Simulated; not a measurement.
# SiC/MgB2: a contact from a semiconductor to a metal, part 4 of 5

Aim: where the metal's Fermi level sits in the semiconductor's gap in SiC/MgB2, and what the stack passes. The semiconductor is SiC zinc blende(111), undoped, with its far face capped by hydrogen, and the metal is MgB2 AlB2(0001), in direct contact. After relaxation the nearest pair at the metal is B–Si at 2.68 Å, at a slant, too long for a bond. The common net has a side of 3.097 Å, which strains the semiconductor by +0.0 % and the metal by +0.9 %, against typed lattice constants near PBE's. The first steps treat the bulk crystals alone.

PBE DFT, plane waves, PAW files (the session's first sound run).

So far. Step 4 (Relaxation): The largest force component on a free atom ends at 0.018 eV/Å. The work functions of the outer faces are 3.23 and 5.84 eV. Step 5 (T(E) from the semiconductor into the metal, atomic …): The semiconductor's channels close between -0.85 and +0.60 eV. In the worse lead the potential repeats within 32 meV, which the program flags as too much for a lead, so the metal lead, which has this step, is on the short side.

**6. The contact's transmission, atomic planes in the barrier 10, gap between the electrodes 14.72 Å**

Level of this step: PBE DFT, plane waves, PAW files; ballistic transmission by layer matching between semi-infinite leads.

System of this step: SiC/MgB2. The cell holds 43 atoms: 12 C, 12 Si, 12 B, 6 Mg and 1 H. Its edges and angles: a = 3.097 Å, b = 3.097 Å, c = 64.940 Å, α = 90.0°, β = 90.0°, γ = 120.0°. Regions: left electrode, 14 atoms (7 C and 7 Si); barrier, 10 atoms (5 C and 5 Si); right electrode, 18 atoms (12 B and 6 Mg). Vacuum lies along c.

More semiconductor under the metal, by copies of a relaxed pair of planes.

Contents of input.yaml:

```yaml
crystal:
  lattice:
    - [3.097, 0.0, 0.0]
    - [-1.5485, 2.6820806755, 0.0]
    - [0.0, 0.0, 64.9398556258]
  atoms:
    - { symbol: C, position: [0.66666667, 0.33333333, 0.1247307978] }
    - { symbol: Si, position: [0.0, 0.0, 0.1344645634] }
    - { symbol: C, position: [0.0, 0.0, 0.1636694805] }
    - { symbol: Si, position: [0.33333333, 0.66666667, 0.1734032461] }
    - { symbol: C, position: [0.33333333, 0.66666667, 0.2026081631] }
    - { symbol: Si, position: [0.66666667, 0.33333333, 0.2123419288] }
    - { symbol: C, position: [0.66666667, 0.33333333, 0.2415468458] }
    - { symbol: Si, position: [0.0, 0.0, 0.2512806114] }
    - { symbol: C, position: [0.0, 0.0, 0.2804855285] }
    - { symbol: Si, position: [0.33333333, 0.66666667, 0.2902192941] }
    - { symbol: C, position: [0.33333333, 0.66666667, 0.3194242111] }
    - { symbol: Si, position: [0.66666667, 0.33333333, 0.3291579768] }
    - { symbol: C, position: [0.66666667, 0.33333333, 0.3583567834] }
    - { symbol: Si, position: [0.0, 0.0, 0.3680842741] }
    - { symbol: C, position: [0.0, 0.0, 0.3972891845] }
    - { symbol: Si, position: [0.33333333, 0.66666667, 0.4070088674] }
    - { symbol: C, position: [0.33333333, 0.66666667, 0.4362212901] }
    - { symbol: Si, position: [0.66666667, 0.33333333, 0.4459165885] }
    - { symbol: C, position: [0.66666667, 0.33333333, 0.475163058] }
    - { symbol: Si, position: [0.0, 0.0, 0.4848583564] }
    - { symbol: C, position: [0.0, 0.0, 0.5141048259] }
    - { symbol: Si, position: [0.33333333, 0.66666667, 0.5238001244] }
    - { symbol: C, position: [0.33333333, 0.66666667, 0.5530465939] }
    - { symbol: Si, position: [0.66666667, 0.33333333, 0.5637887425] }
    - { symbol: B, position: [0.0, 0.0, 0.5945202283] }
    - { symbol: B, position: [0.33333333, 0.66666667, 0.5949333108] }
    - { symbol: Mg, position: [0.66666667, 0.33333333, 0.6217314719] }
    - { symbol: B, position: [0.0, 0.0, 0.6487220015] }
    - { symbol: B, position: [0.33333333, 0.66666667, 0.6487220015] }
    - { symbol: Mg, position: [0.66666667, 0.33333333, 0.675775996] }
    - { symbol: B, position: [0.0, 0.0, 0.7028299906] }
    - { symbol: B, position: [0.33333333, 0.66666667, 0.7028299906] }
    - { symbol: Mg, position: [0.66666667, 0.33333333, 0.7298839851] }
    - { symbol: B, position: [0.0, 0.0, 0.7569379797] }
    - { symbol: B, position: [0.33333333, 0.66666667, 0.7569379797] }
    - { symbol: Mg, position: [0.66666667, 0.33333333, 0.7839919743] }
    - { symbol: B, position: [0.0, 0.0, 0.8110459688] }
    - { symbol: B, position: [0.33333333, 0.66666667, 0.8110459688] }
    - { symbol: Mg, position: [0.66666667, 0.33333333, 0.8380999634] }
    - { symbol: B, position: [0.0, 0.0, 0.865153958] }
    - { symbol: B, position: [0.33333333, 0.66666667, 0.865153958] }
    - { symbol: Mg, position: [0.66666667, 0.33333333, 0.8922079525] }
    - { symbol: H, position: [0.66666667, 0.33333333, 0.1077920475] }
kpoints:
  mp_grid: { grid: [12, 12, 1] }
scf:
  occupations: { method: fermi_dirac, width: 0.1 }
  max_iter: 150
hamiltonian:
  xc: pbe
efield:
  axis: 3
  dipole_correction: true
output:
  transmission:
    kmesh: [18, 18]
    e_range: [-2.5, 2.5]
    de: 0.05
    leads: [[5, 7], [33, 36]]
  dos: { projected: true, e_range: [-6, 5], de: 0.05 }
  write_potential: true
  write_density: true
  volumetric_format: npy
```

Launch:

```
$ dft run input.yaml --threads 4 --pin off --max-ram 10240MiB --backend cpu --events-out ev --progress --plain --runs-dir out
```

Numbers of over 12 decimals in the logs are rounded to 6 here.

The log of the run:

```text
[...]
Crystal: 43 atoms, lattice volume = 539.417 Å³
Basis set: ecut = 420 eV, 10489 PW (Γ)
Bands: 140, of which v1, the nominal top of the filled ones, is band 97 counted from 1 (96 counted from 0)
Symmetry: 6 space group operations
[...]
k-points: 19 of 144 (time reversal used)
[...]
SCF iter   1: F=—  HF=-24075.987448 eV  |F-HF|=—  |Δ(HF+E_count)|=         —  Δρ=4.03e-3  dr2=1.78e1  ethr=1.77e-3  p=-0.133 e·Å  D=-4.47e-2 V/Å  ΔV_dip=2.90 eV  dr2_dipole=3.55e1  V_vac-E_F(+/−)=4.19/1.28 eV  ⟨swp⟩=8.1  Hψ=13630  notcnv=0  defer=319
[...]
SCF iter  15: F=-24075.797661 eV  HF=-24075.797662 eV  |F-HF|=3.47e-8  |Δ(HF+E_count)|=   3.25e-8  Δρ=1.69e-6  dr2=6.88e-8  ethr=5.18e-11  p=-0.040 e·Å  D=-1.34e-2 V/Å  ΔV_dip=0.87 eV  dr2_dipole=4.16e-9  V_vac-E_F(+/−)=4.19/3.37 eV  ⟨swp⟩=21.2  Hψ=14424  notcnv=0
[...]
SCF 1 converged in 15 iterations: F = -24075.797661 eV  dr2 = 6.88e-8
[...]
transmission: 181 of 1776 steps passed
transmission: 357 of 1776 steps passed
[...]
transmission: 1776 of 1776 steps passed
[...]
SCF converged after 15 iterations
Free energy (F): -24075.797661 eV
[...]
Internal energy: -24075.637754 eV  (E = F + TS)
E sigma→0 (E₀):  -24075.717708 eV
Entropy (-TS):   -0.159908 eV (-3.719 meV/atom)
Fermi energy:    6.996456 eV
Dipole field:    D = -0.013444 V/Å  (p = -0.040077 e·Å, saw-weighted, corrected)
Work function:   Φ+ = 4.1976 eV (in doubt: plateau slope 2.8e-1 eV/Å)   Φ− = 3.3676 eV
[...]
--- Band table (eV; the first three rows and the last of 19) ---
  k-point 0: bands = [... 93 lower, 7.6373, 7.6373, 7.7101, 7.7101, 9.1708, 9.6550, 9.8800, 10.5631, ... 39 higher]
  k-point 1: bands = [... 93 lower, 7.1787, 7.2750, 7.3518, 7.4183, 9.2690, 9.7786, 9.9761, 10.6487, ... 39 higher]
  k-point 2: bands = [... 93 lower, 6.5614, 6.6623, 6.7382, 6.7834, 9.5452, 10.1289, 10.1709, 10.6970, ... 39 higher]
  k-point 18: bands = [... 93 lower, 5.6109, 6.1906, 6.2865, 6.9403, 7.1232, 7.5718, 7.7252, 7.9851, ... 39 higher]
--- Transmission ---
  basis      : 73 plane waves across, 48 finite elements along
  points     : 37, standing for a mesh of 18 x 18
[...]
channels       : 0.000000e0 a spin
[...]
slowest decay  : 0.1829 /Å at (0.5000, 0.0000)
[...]
channels       : 7.901235e-1 a spin
[...]
slowest decay  : 0.1129 /Å at (0.3333, 0.1111)
  junction   : crystal 0 to crystal 1, 22.01 to 47.10 Å
    transmission   : 0.000000e0 a spin
[...]
```

Elapsed: 2.9 min, on 4 threads of Arm Neoverse V2, shared host; peak memory 2.7 GiB.

This step gave:

* free energy: -24075.7977 eV
* Fermi energy: 6.996 eV
* potential step in the lower lead: 5.3 meV

One spin. Transmission, zone mean against energy, zero at the Fermi level:

energy (eV), transmission, zone mean and a bar:
```
   -2.400      0.371 ##########################
   -2.250      0.426 ##############################
   -2.200      0.386 ###########################
   -2.000      0.270 ###################
   -1.800      0.287 ####################
   -1.600      0.134 #########
   -1.400      0.056 ####
   -1.200      0.029 ##
   -1.000      0.013 #
   -0.800      0.000 
   -0.600      0.000 
   -0.400      0.000 
   -0.200      0.000 
    0.000      0.000 
    0.200      0.000 
    0.400      0.000 
    0.600      0.000 
    0.800      0.007 
    1.000      0.016 #
    1.200      0.034 ##
    1.400      0.048 ###
    1.600      0.069 #####
    1.800      0.099 #######
    2.000      0.114 ########
    2.200      0.138 ##########
    2.400      0.160 ###########
```

One spin. Table of open channels, zone mean by energy, zero at the Fermi level:

```
energy (eV)  lower lead  upper lead
     -2.400        1.52       0.935
     -2.200        1.35       0.991
     -2.000        1.24       0.926
     -1.800       0.972       0.948
     -1.600       0.676       0.873
     -1.400       0.472       0.836
     -1.200       0.306       0.827
     -1.000       0.157       0.827
     -0.800           0       0.846
     -0.600           0       0.790
     -0.400           0       0.772
     -0.200           0       0.827
      0.000           0       0.790
      0.200           0       0.753
      0.400           0       0.657
      0.600     0.00926       0.657
      0.800      0.0648       0.596
      1.000       0.102       0.577
      1.200       0.139       0.577
      1.400       0.176       0.596
      1.600       0.231       0.633
      1.800       0.306       0.633
      2.000       0.343       0.716
      2.200       0.472       0.753
      2.400       0.528       0.809
```

Projected DOS an atom over height of the atomic layer and energy from the Fermi level. Layers: H C Si C Si C Si C Si C Si C Si C Si C Si C Si C Si C Si C Si B2 Mg B2 Mg B2 Mg B2 Mg B2 Mg B2 Mg; projections on atoms miss part of the total, and the computed bands can run out at the top of the range; a column is the mean of 3 neighbouring layers, the last of those left over.

Values in states/eV, 22 rows by 13 columns, each cell a mean:
```
0.281 0.284 0.361 0.316 0.382 0.301 0.350 0.293 0.177 0.146 0.135 0.179 0.105
0.262 0.304 0.354 0.301 0.349 0.305 0.330 0.218 0.158 0.154 0.144 0.149 0.088
0.177 0.214 0.284 0.229 0.269 0.241 0.269 0.184 0.172 0.111 0.119 0.119 0.203
0.176 0.154 0.169 0.154 0.176 0.144 0.183 0.163 0.226 0.109 0.094 0.107 0.076
0.105 0.133 0.149 0.126 0.150 0.130 0.142 0.142 0.259 0.114 0.089 0.109 0.126
0.038 0.096 0.105 0.095 0.106 0.091 0.102 0.102 0.190 0.128 0.092 0.104 0.092
0.020 0.066 0.073 0.066 0.078 0.064 0.079 0.070 0.154 0.085 0.055 0.104 0.214
0.007 0.030 0.048 0.036 0.040 0.040 0.041 0.048 0.156 0.088 0.046 0.100 0.209
0.001 0.005 0.012 0.014 0.016 0.011 0.011 0.041 0.136 0.104 0.064 0.093 0.199
0.000 0.000 0.000 0.000 0.000 0.001 0.003 0.036 0.128 0.191 0.118 0.191 0.393
0.001 0.002 0.001 0.002 0.001 0.003 0.004 0.041 0.139 0.228 0.136 0.237 0.317
0.042 0.038 0.019 0.040 0.025 0.046 0.030 0.105 0.190 0.277 0.150 0.279 0.287
0.147 0.200 0.148 0.250 0.144 0.240 0.160 0.339 0.240 0.297 0.162 0.287 0.189
0.224 0.425 0.305 0.451 0.297 0.443 0.270 0.443 0.236 0.338 0.179 0.329 0.190
0.324 0.636 0.428 0.594 0.417 0.624 0.424 0.506 0.217 0.439 0.227 0.428 0.093
0.339 0.640 0.429 0.617 0.448 0.599 0.464 0.548 0.227 0.333 0.176 0.331 0.071
0.340 0.628 0.479 0.603 0.468 0.597 0.472 0.556 0.222 0.327 0.178 0.327 0.084
0.323 0.638 0.496 0.598 0.494 0.606 0.490 0.578 0.229 0.286 0.153 0.296 0.079
0.313 0.532 0.405 0.506 0.406 0.507 0.412 0.487 0.217 0.265 0.152 0.276 0.076
0.321 0.403 0.339 0.412 0.353 0.413 0.334 0.424 0.208 0.257 0.137 0.263 0.064
0.371 0.337 0.337 0.398 0.341 0.399 0.344 0.441 0.208 0.211 0.127 0.219 0.063
0.348 0.310 0.300 0.343 0.284 0.341 0.292 0.308 0.158 0.196 0.110 0.196 0.044
```
Columns: height of the atomic layer (Å) from 7.94 to 57.9 (not evenly spaced); rows upwards: energy from the Fermi level (eV) from -6 to 5.

The semiconductor's channels close between -0.85 and +0.55 eV. In the worse lead the potential repeats within 32 meV, which the program flags as too much for a lead, so the metal lead, which has this step, is on the short side. At one or more of this run's solves the program warned of density in the dipole ramp over its bound, where dipole, forces and levels can be off.

**7. The first cell with another functional**

This step: PBEsol DFT, plane waves, PAW files; ballistic transmission by layer matching between semi-infinite leads.

System of this step: SiC/MgB2. The cell holds 39 atoms: 10 C, 10 Si, 12 B, 6 Mg and 1 H. Cell: a = 3.097 Å, b = 3.097 Å, c = 59.882 Å, α = 90.0°, β = 90.0°, γ = 120.0°. Regions: left electrode, 14 atoms (7 C and 7 Si); barrier, 6 atoms (3 C and 3 Si); right electrode, 18 atoms (12 B and 6 Mg). Vacuum lies along c.

The first cell is run again with another functional of like gap, which tests the alignment more than the gap.

Contents of input.yaml:

```yaml
crystal:
  lattice:
    - [3.097, 0.0, 0.0]
    - [-1.5485, 2.6820806755, 0.0]
    - [0.0, 0.0, 59.8821100505]
  atoms:
    - { symbol: C, position: [0.66666667, 0.33333333, 0.1352657746] }
    - { symbol: Si, position: [0.0, 0.0, 0.1458216707] }
    - { symbol: C, position: [0.0, 0.0, 0.1774932851] }
    - { symbol: Si, position: [0.33333333, 0.66666667, 0.1880491812] }
    - { symbol: C, position: [0.33333333, 0.66666667, 0.2197207956] }
    - { symbol: Si, position: [0.66666667, 0.33333333, 0.2302766917] }
    - { symbol: C, position: [0.66666667, 0.33333333, 0.2619483061] }
    - { symbol: Si, position: [0.0, 0.0, 0.2725042022] }
    - { symbol: C, position: [0.0, 0.0, 0.3041758166] }
    - { symbol: Si, position: [0.33333333, 0.66666667, 0.3147317127] }
    - { symbol: C, position: [0.33333333, 0.66666667, 0.3464033271] }
    - { symbol: Si, position: [0.66666667, 0.33333333, 0.3569592232] }
    - { symbol: C, position: [0.66666667, 0.33333333, 0.3886242111] }
    - { symbol: Si, position: [0.0, 0.0, 0.3991733023] }
    - { symbol: C, position: [0.0, 0.0, 0.4308449094] }
    - { symbol: Si, position: [0.33333333, 0.66666667, 0.4413855334] }
    - { symbol: C, position: [0.33333333, 0.66666667, 0.4730652873] }
    - { symbol: Si, position: [0.66666667, 0.33333333, 0.4835794673] }
    - { symbol: C, position: [0.66666667, 0.33333333, 0.5152961437] }
    - { symbol: Si, position: [0.0, 0.0, 0.5269455926] }
    - { symbol: B, position: [0.33333333, 0.66666667, 0.5602727123] }
    - { symbol: B, position: [0.66666667, 0.33333333, 0.5607206845] }
    - { symbol: Mg, position: [0.0, 0.0, 0.5897822642] }
    - { symbol: B, position: [0.33333333, 0.66666667, 0.6190524601] }
    - { symbol: B, position: [0.66666667, 0.33333333, 0.6190524601] }
    - { symbol: Mg, position: [0.0, 0.0, 0.6483914813] }
    - { symbol: B, position: [0.33333333, 0.66666667, 0.6777305026] }
    - { symbol: B, position: [0.66666667, 0.33333333, 0.6777305026] }
    - { symbol: Mg, position: [0.0, 0.0, 0.7070695239] }
    - { symbol: B, position: [0.33333333, 0.66666667, 0.7364085452] }
    - { symbol: B, position: [0.66666667, 0.33333333, 0.7364085452] }
    - { symbol: Mg, position: [0.0, 0.0, 0.7657475665] }
    - { symbol: B, position: [0.33333333, 0.66666667, 0.7950865877] }
    - { symbol: B, position: [0.66666667, 0.33333333, 0.7950865877] }
    - { symbol: Mg, position: [0.0, 0.0, 0.824425609] }
    - { symbol: B, position: [0.33333333, 0.66666667, 0.8537646303] }
    - { symbol: B, position: [0.66666667, 0.33333333, 0.8537646303] }
    - { symbol: Mg, position: [0.0, 0.0, 0.8831036516] }
    - { symbol: H, position: [0.66666667, 0.33333333, 0.1168963484] }
kpoints:
  mp_grid: { grid: [12, 12, 1] }
scf:
  occupations: { method: fermi_dirac, width: 0.1 }
  max_iter: 150
hamiltonian:
  xc: pbesol
efield:
  axis: 3
  dipole_correction: true
output:
  transmission:
    kmesh: [18, 18]
    e_range: [-2.5, 2.5]
    de: 0.05
    leads: [[5, 7], [29, 32]]
  dos: { projected: true, e_range: [-6, 5], de: 0.05 }
  write_potential: true
  write_density: true
  volumetric_format: npy
```

The log of the run:

```text
[...]
Crystal: 39 atoms, lattice volume = 497.405 Å³
Basis set: ecut = 420 eV, 9681 PW (Γ)
Bands: 128, of which v1, the nominal top of the filled ones, is band 89 counted from 1 (88 counted from 0)
Symmetry: 6 space group operations
[...]
k-points: 19 of 144 (time reversal used)
[...]
SCF iter   1: F=—  HF=-22007.381537 eV  |F-HF|=—  |Δ(HF+E_count)|=         —  Δρ=6.72e-3  dr2=1.36e1  ethr=1.77e-3  p=-0.123 e·Å  D=-4.46e-2 V/Å  ΔV_dip=2.67 eV  dr2_dipole=2.38e1  V_vac-E_F(+/−)=4.18/1.48 eV  ⟨swp⟩=7.8  Hψ=12411  notcnv=0  defer=275
[...]
SCF iter  15: F=-22007.157456 eV  HF=-22007.157456 eV  |F-HF|=3.12e-8  |Δ(HF+E_count)|=   7.00e-9  Δρ=9.01e-7  dr2=3.51e-8  ethr=5.65e-11  p=-0.039 e·Å  D=-1.43e-2 V/Å  ΔV_dip=0.86 eV  dr2_dipole=2.40e-9  V_vac-E_F(+/−)=4.25/3.42 eV  ⟨swp⟩=19.5  Hψ=12633  notcnv=0
[...]
SCF 1 converged in 15 iterations: F = -22007.157456 eV  dr2 = 3.51e-8
[...]
transmission: 162 of 1591 steps passed
transmission: 322 of 1591 steps passed
[...]
transmission: 1591 of 1591 steps passed
[...]
SCF converged after 15 iterations
Free energy (F): -22007.157456 eV
[...]
Internal energy: -22006.997161 eV  (E = F + TS)
E sigma→0 (E₀):  -22007.077308 eV
Entropy (-TS):   -0.160295 eV (-4.110 meV/atom)
Fermi energy:    6.646053 eV
Dipole field:    D = -0.014338 V/Å  (p = -0.039412 e·Å, saw-weighted, corrected)
Work function:   Φ+ = 4.2525 eV (in doubt: plateau slope 1.8e-1 eV/Å)   Φ− = 3.4210 eV
[...]
--- Band table (eV; the first three rows and the last of 19) ---
  k-point 0: bands = [... 85 lower, 7.3077, 7.3077, 7.3805, 7.3805, 8.7896, 9.4388, 9.5268, 10.2383, ... 35 higher]
  k-point 1: bands = [... 85 lower, 6.8454, 6.9426, 7.0203, 7.0863, 8.8870, 9.5615, 9.6210, 10.3221, ... 35 higher]
  k-point 2: bands = [... 85 lower, 6.2243, 6.3259, 6.4038, 6.4482, 9.1634, 9.8072, 9.9126, 10.3402, ... 35 higher]
  k-point 18: bands = [... 85 lower, 5.2446, 5.8271, 5.9243, 6.5801, 6.7645, 7.1925, 7.3697, 7.6301, ... 35 higher]
--- Transmission ---
  basis      : 73 plane waves across, 43 finite elements along
  points     : 37, standing for a mesh of 18 x 18
[...]
channels       : 0.000000e0 a spin
[...]
slowest decay  : 0.1764 /Å at (0.5000, 0.0000)
[...]
channels       : 7.901235e-1 a spin
[...]
slowest decay  : 0.1118 /Å at (0.3333, 0.1111)
  junction   : crystal 0 to crystal 1, 19.48 to 42.04 Å
    transmission   : 0.000000e0 a spin
[...]
```

Wall time 2.5 min (4 threads); peak memory 2.4 GiB.

Numbers from this step:

```
free energy                      : -22007.1575 eV
Fermi energy                     : 6.646 eV
potential step in the lower lead : 1.8 meV
potential step in the upper lead : 32.3 meV
```

One spin. Transmission, zone mean against energy, zero at the Fermi level:

```
energy (eV)  transmission, zone mean
      -2.50                    0.440
      -2.35                    0.434
      -2.25                    0.429
      -2.10                    0.337
      -2.05                    0.364
      -1.95                    0.304
      -1.90                    0.329
      -1.80                    0.308
      -1.70                    0.221
      -1.55                    0.135
      -1.40                   0.0963
      -1.30                   0.0239
      -1.15                   0.0283
      -1.00                   0.0130
      -0.90                   0.0120
      -0.75                        0
      -0.60                        0
      -0.45                        0
      -0.35                        0
      -0.20                        0
      -0.05                        0
       0.00                        0
       0.05                        0
       0.20                        0
       0.35                        0
       0.45                        0
       0.60                   4.0e-4
       0.75                  0.00673
       0.90                   0.0117
       1.00                   0.0237
       1.15                   0.0362
       1.30                   0.0483
       1.40                   0.0532
       1.55                   0.0706
       1.70                    0.101
       1.80                    0.107
       1.95                    0.121
       2.10                    0.128
       2.25                    0.152
       2.35                    0.167
       2.50                    0.179
```

One spin. Table of open channels, zone mean by energy, zero at the Fermi level:

```
energy (eV)  lower lead  upper lead
     -2.400        1.52       0.935
     -2.200        1.41       0.991
     -2.000        1.32       0.926
     -1.800        1.05       0.948
     -1.600        0.75       0.873
     -1.400       0.583       0.873
     -1.200       0.435       0.790
     -1.000       0.213       0.827
     -0.800      0.0648       0.864
     -0.600           0       0.827
     -0.400           0       0.772
     -0.200           0       0.827
      0.000           0       0.790
      0.200           0       0.753
      0.400           0       0.657
      0.600     0.00926       0.657
      0.800      0.0648       0.596
      1.000       0.120       0.596
      1.200       0.139       0.577
      1.400       0.176       0.596
      1.600       0.306       0.633
      1.800       0.306       0.636
      2.000       0.343       0.716
      2.200       0.472       0.772
      2.400       0.528       0.827
```

Projected DOS an atom over height of the atomic layer and energy from the Fermi level. Layers: H C Si C Si C Si C Si C Si C Si C Si C Si C Si C Si B2 Mg B2 Mg B2 Mg B2 Mg B2 Mg B2 Mg; projections on atoms miss part of the total, and the computed bands can run out at the top of the range; a column is the mean of 3 neighbouring layers, the last of those left over.

Ten even steps from '0' (0.000 states/eV) to '9' (0.646 states/eV), each cell a mean:
```
44545442222
44545332222
23434331112
22222232111
11212142111
01111131111
01101121012
00000021011
00000011011
00000012123
00000013233
00010114243
23242435242
37574645253
59696855363
59696954253
59796964243
49797964242
58676754242
55565653232
55555653132
44454432131
```
Columns: height of the atomic layer (Å) from 7.94 to 51.1 (not evenly spaced); rows upwards: energy from the Fermi level (eV) from -6 to 5.

The semiconductor's channels close between -0.80 and +0.50 eV. In the worse lead the potential repeats within 32 meV, which the program flags as too much for a lead, so the metal lead, which has this step, is on the short side. At one or more of this run's solves the program warned of density in the dipole ramp over its bound, where dipole, forces and levels can be off.

[end of part 4 of 5]

[Logs are printed without paths, hosts, clocks, repeated set-up lines and the standing remarks that a program may print on its own settings, such as how far it seeks lower states.]

[Hosts, paths, dates, database ids (printed as entryN), source tags and the programs' standing remarks are cut or masked in the printed files.]
